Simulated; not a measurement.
# BP (honeycomb bilayer): band gap by G0W0 on HSE06, part 2 of 2

How far does one-shot GW move the HSE06 gap of BP (honeycomb bilayer)?

HSE06, then G0W0 on it, plane waves, PAW. Known limits of the many-body steps: finite bands, screening cutoff and k mesh; no spin-orbit coupling in G0W0.

So far. Step 2 (HSE06 levels on the mesh and at listed points): Over mesh and listed points the gap is 1.067 eV, direct, at k = (0.333, 0.333, 0.000).

In doubt: masses and optical values from hybrid runs of this build are listed as unsure (step 3), which bears on the screening that GW takes from such a start.

### 3. G0W0 on the 6×6×1 mesh

G0W0 replaces the xc potential by a self-energy built once from the orbitals of the start. Levels are corrected in the window of bands that the input names, at points of the mesh.

This step: G0W0 on HSE06, plane waves, PAW; PAW set soft_1.

Input file input.yaml:

```yaml
crystal:
  lattice:
    - [3.1917572081, 0.0, 0.0]
    - [-1.595878604, 2.7641428249, 0.0]
    - [0.0, 0.0, 30.2]
  atoms:
    - { symbol: B, position: [0.3333333333, 0.6666666667, 0.4424604449] }
    - { symbol: P, position: [0.6666666667, 0.3333333333, 0.4434499616] }
    - { symbol: B, position: [0.6666666667, 0.3333333333, 0.5568070282] }
    - { symbol: P, position: [0.0, 0.0, 0.5575395551] }
  periodic: [true, true, false]
kpoints:
  mp_grid: { grid: [6, 6, 1] }
hamiltonian:
  xc: hse06
  pseudopotentials: { kind: paw, paw: { folder: soft_1 } }
scf:
  occupations: { method: fixed }
gw:
  n_empty_bands: 182
  ecut_chi: 45
  qp_bands: [v2, c2]
  qp_kpoints: band_edges
  screening: { model: contour_deformation }
```

The run is started by

```sh
dft run input.yaml --threads 4 --pin off --max-ram 17510MiB --backend cpu --events-out ev --progress --plain --runs-dir out
```

Numbers of over 12 decimals in the logs are rounded to 6 here.

Output:

```text
[...]
Crystal: 4 atoms, lattice volume = 266.439 Å³
Basis set: ecut = 420 eV, 5273 PW (Γ)
Bands: 12, of which v1, the nominal top of the filled ones, is band 8 counted from 1 (7 counted from 0)
Symmetry: 6 space group operations
[...]
k-points: 7 of 36 (time reversal used)
[...]
SCF iter   9: F=-1823.282874 eV  HF=-1823.282876 eV  |F-HF|=2.05e-6  |Δ(HF+E_count)|=   5.52e-6  Δρ=2.74e-5  dr2=3.37e-6  ethr=3.36e-7  ⟨swp⟩=3.6  Hψ=232  notcnv=0
SCF 1 stopped early in 9 iterations: F = -1823.282874 eV  dr2 = 3.37e-6
[...]
Frozen-core exchange: fock
SCF iter   1: F=—  HF=-1824.434210 eV  |F-HF|=—  |Δ(HF+E_count)|=         —  Δρ=2.33e-3  dr2=1.40e-2  ethr=2.11e-7  ⟨swp⟩=12.4  Hψ=707  notcnv=0
[...]
SCF iter   9: F=-1824.435056 eV  HF=-1824.435056 eV  |F-HF|=1.24e-9  |Δ(HF+E_count)|=   3.48e-6  Δρ=5.28e-6  dr2=3.10e-6  ethr=6.26e-8  ⟨swp⟩=3.4  Hψ=226  notcnv=0  defer=1
SCF 2 stopped early in 9 iterations: F = -1824.435056 eV  dr2 = 3.10e-6
[...]
hybrid outer 1: dexx = +7.201e-3 eV, tail = 9.95e-6 eV
[...]
Frozen-core exchange: fock
SCF iter   1: F=—  HF=-1824.434998 eV  |F-HF|=—  |Δ(HF+E_count)|=         —  Δρ=2.60e-5  dr2=2.60e-6  ethr=3.11e-7  ⟨swp⟩=3.4  Hψ=222  notcnv=0
[...]
SCF iter   4: F=-1824.434998 eV  HF=-1824.434998 eV  |F-HF|=1.70e-8  |Δ(HF+E_count)|=   8.60e-9  Δρ=2.74e-6  dr2=2.44e-8  ethr=7.36e-10  ⟨swp⟩=3.6  Hψ=226  notcnv=0  defer=4
SCF 3 converged in 4 iterations: F = -1824.434998 eV  dr2 = 2.44e-8
[...]
NSCF: frozen V_eff on 7 k-points
Exchange-term sweep: 0 of 7 (spin, k) points
Exchange-term sweep: 1 of 7 (spin, k) points
Exchange-term sweep: 2 of 7 (spin, k) points
Exchange-term sweep: 3 of 7 (spin, k) points
Exchange-term sweep: 4 of 7 (spin, k) points
Exchange-term sweep: 5 of 7 (spin, k) points
Exchange-term sweep: 6 of 7 (spin, k) points
Exchange-term sweep: 7 of 7 (spin, k) points
G₀W₀ screening: q 1/7
[... further progress lines ...]
[...]
Free energy (F): -1824.434998 eV
Frozen-core exchange: fock
[...]
Internal energy: -1824.434998 eV  (E = F + TS)
E sigma→0 (E₀):  -1824.434998 eV
Fermi energy:    -5.411902 eV
[...]
--- Band table (eV; the first three rows and the last of 7) ---
[...]
the weakly bound empty levels are not read free of the cell's end (exact_exchange)
  guard bands above this table: 2 of the run's 12 bands. The solve was not asked for them (output.publish_guard_bands: true or output.eigenvalues: true publishes all)
--- G₀W₀: contour deformation, 6 samples at zero and on the imaginary axis and 2 off it, 36 q-points, 182 empty bands' worth ---
  eigenvalues of the whole cell's RPA ε∞ on this k-mesh (on a slab, of 1 + 4πα/V) = 1.1730, 4.4261, 4.4261; static W/v taken at q = 0 is 0.431455
  gw.qp_kpoints: band_edges: 5 of 7 stored k-points solved, in 1 pass; an edge of the gap read off the rows below is read off those points alone
    valence top: of the k-points left out ik 2 came nearest to being solved in a further pass, in band 8 (counted from 1, as in the quasiparticle table): it holds the edge there only if its correction is more favourable than any solved in that band by at least 1.727 eV; those differ by 0.272 eV
    conduction bottom: of the k-points left out ik 2 came nearest to being solved in a further pass, in band 9 (counted from 1, as in the quasiparticle table): it holds the edge there only if its correction is more favourable than any solved in that band by at least 1.988 eV; those differ by 0.510 eV
    ik  band        ε_KS         Σx   Σc(E_QP)       V_xc       Z   E_QP_lin       E_QP  E_QP is
     0     7     -7.3820   -17.9291     2.4375   -15.8086  0.7194    -7.0695    -7.0649  root
     0     8     -7.3820   -17.9291     2.4375   -15.8086  0.7194    -7.0695    -7.0649  root
     0     9     -1.1476    -1.9991    -2.4394    -4.4000  0.7944    -1.1860    -1.1861  root
     0    10     -0.4489    -0.8594    -1.6793    -2.4356  0.8312    -0.5514    -0.5519  root
     1     7     -8.4257   -17.9034     2.6032   -15.6134  0.7072    -8.1173    -8.1125  root
     1     8     -8.1147   -17.9143     2.5858   -15.6364  0.7110    -7.8111    -7.8067  root
     1     9     -0.8401    -6.4528    -3.8316   -10.7562  0.7277    -0.3538    -0.3683  root
     1    10     -0.6173    -4.2250    -3.1416    -7.6056  0.7581    -0.3754    -0.3784  root
     3     7     -7.2135   -13.6690     1.5139   -12.2333  0.6911    -7.1356    -7.1352  root
     3     8     -6.4091   -13.5431     1.2131   -12.3975  0.7102    -6.3419    -6.3416  root
     3     9     -3.6259    -7.2648    -3.0765   -10.7173  0.7266    -3.2419    -3.2499  root
     3    10     -3.1551    -7.3225    -3.1981   -10.9238  0.7202    -2.7419    -2.7519  root
     5     7     -7.5589   -13.4991     1.6152   -11.9557  0.6817    -7.4875    -7.4871  root
     5     8     -6.2272   -13.6993     1.1377   -12.6365  0.7128    -6.1525    -6.1522  root
     5     9     -3.2984    -7.2456    -3.1981   -10.8386  0.7199    -2.8945    -2.9035  root
     5    10     -2.4416    -7.5358    -3.4708   -11.4138  0.6973    -2.0272    -2.0345  root
     6     7     -5.9179   -13.0834     0.6816   -12.4731  0.7215    -5.8468    -5.8466  root
     6     8     -5.4119   -13.7758     0.9133   -12.9074  0.7213    -5.3672    -5.3671  root
     6     9     -4.3449    -7.3576    -2.8795   -10.6685  0.7226    -3.9031    -3.9135  root
     6    10     -3.6575    -8.0477    -2.8680   -11.3488  0.7233    -3.2140    -3.2244  root
```

Run time: 51 s. Hardware: 4 threads of Intel Xeon 6975P-C (Granite Rapids), shared host; peak memory 1.4 GiB; 3 min of CPU time.

This step gave:

```yaml
bands_summed: 190
plane_waves_in_the_screening_matrix: 183
q_points_in_the_mesh: 36
g0w0_gap_over_the_corrected_points: 1.454 eV
k_of_the_valence_top: 0.3333, 0.3333, 0
k_of_the_conduction_bottom: 0.3333, 0.3333, 0
starting_gap_on_the_mesh: 1.067 eV
z_at_the_valence_top: 0.7213
z_at_the_conduction_bottom: 0.7226
least_direct_g0w0_gap_over_the_corrected_points: 1.454 eV
```

Over 5 of 7 irreducible mesh points the G0W0 gap is 1.454 eV, direct, at k = (0.333, 0.333, 0.000). The HSE06 gap of this run on the mesh is 1.067 eV. The two states that bound the G0W0 gap lie that far apart at the start, so the correction of the gap is 1.454 − 1.067 = +0.387 eV.

Labels follow the order of the start: v1 is the top filled band, c1 the lowest empty one; levels that stay degenerate share a row, the window can cut a multiplet, doubted levels are not marked in this list, bands outside the window were not corrected, and the list may be a part of the corrected levels. Levels before and after the correction, in eV, zero at the valence-band top of each column:

```tsv
	conduction bottom	valence top
HSE06	1.07	0.00
G0W0	1.45	0.00
```

```tsv
	level	occupation	energy (eV)
HSE06	(0.333 0.333 0) v2	2	-0.506
HSE06	(0.333 0.333 0) v1	2	0.000
HSE06	(0.333 0.333 0) c1	0	1.067
HSE06	(0.333 0.333 0) c2	0	1.754
G0W0	(0.333 0.333 0) v2	2	-0.480
G0W0	(0.333 0.333 0) v1	2	0.000
G0W0	(0.333 0.333 0) c1	0	1.454
G0W0	(0.333 0.333 0) c2	0	2.143
```

The parts of the quasiparticle energy for the two states that bound the G0W0 gap, in eV on the run's own scale (QP = start + Σx + Σc − Vxc, with Σc at the quasiparticle energy):

```tsv
edge	k	band	start	Σx	Σc	Vxc	Z	QP
valence top	(0.333, 0.333, 0.000)	8	−5.412	−13.776	0.913	−12.907	0.721	−5.367
conduction bottom	(0.333, 0.333, 0.000)	9	−4.345	−7.358	−2.880	−10.668	0.723	−3.913
```

For a hybrid start, Vxc holds its share of exact exchange.

### 4. Side by side

Each gap is the least one over the points named; times are wall times on shared hosts, not benchmarks. A G0W0 time includes the run's own self-consistent start. Runs with listed points see these and the mesh alone, so an edge that moves elsewhere is missed.

```tsv
level	mesh	files, cutoff	bands summed, screening	points	gap (eV)	valence top	conduction bottom	least direct gap (eV)	time
HSE06	6×6×1	soft_1 PAW, 420 eV	-	mesh and listed points	1.067	(0.333, 0.333, 0.000)	(0.333, 0.333, 0.000)	1.067	18 s
G0W0@HSE06	6×6×1	soft_1 PAW, 420 eV	190, 45 eV	5 of 7 irreducible mesh points	1.454	(0.333, 0.333, 0.000)	(0.333, 0.333, 0.000)	1.454	51 s
```

### 5. Summary of results

```yaml
hse06_gap_over_mesh_and_listed_points: 1.067 eV, direct, at k = (0.333, 0.333, 0.000)
g0w0_hse06_gap_over_5_of_7_irreducible_mesh_points: 1.454 eV, direct, at k = (0.333, 0.333, 0.000)
gw_settings: 6×6×1 mesh, 182 empty bands, screening to 45 eV, PAW set soft_1 files
known_limits: finite bands, screening cutoff and k mesh; no spin-orbit coupling in G0W0
```

What this shows: Over 5 of 7 irreducible mesh points the G0W0 gap is 1.454 eV, direct, at k = (0.333, 0.333, 0.000). The HSE06 gap of this run on the mesh is 1.067 eV. The two states that bound the G0W0 gap lie that far apart at the start, so the correction of the gap is 1.454 − 1.067 = +0.387 eV. The valence state moves by −5.367 − (−5.412) = +0.045 eV and the conduction state by −3.913 − (−4.345) = +0.432 eV, on the run's own scale; how far single levels stand from their limit in bands is not shown. Both edges that HSE06 shows over mesh and listed points lie at k points where levels were corrected. Levels at other points were not corrected, so a lower G0W0 gap elsewhere in the zone is not ruled out. No second run with other bands and screening cutoff is shown, so the distance to the basis limit is not known. On another start, G0W0@PBEsol runs of this series (6×6×1 mesh, soft_1 PAW; not shown as steps) give 1.035 eV with 166 bands and 41 eV and 1.058 eV with 400 bands and 75 eV. The program doubts an edge level of G0W0@PBEsol with 166 bands (6×6×1, soft_1 PAW). G0W0 on other starts in this series, not shown as steps and not all at these settings: 1.035 eV on PBEsol (6×6×1, soft_1 PAW, 166 bands, 41 eV). The program doubts an edge level of G0W0@PBEsol with 166 bands (6×6×1, soft_1 PAW). The G0W0 runs are scalar-relativistic. No pair of G0W0 runs that differ in the mesh alone is shown (6×6×1 is a supercell whose nearest images lie 19 Å apart), so the error from the mesh is not known here. G0W0 is shown with one set of atomic data (soft_1 PAW), so the error from the files is not known here.

[Paths, hosts, dates, memory and timing lines, banners, echoed tables and standing remarks are left out of the program output.]

[Logs are printed without paths, hosts, clocks, repeated set-up lines and the standing remarks that a program may print on its own settings, such as how far it seeks lower states.]

[Runs of the session that timed out or met a known fault of the program may be left out.]

[Cells called generated may have been cut or substituted from an entry of the Crystallography Open Database or the Materials Project.]

[Hosts, paths, dates, database ids (printed as entryN), source tags and the programs' standing remarks are cut or masked in the printed files.]
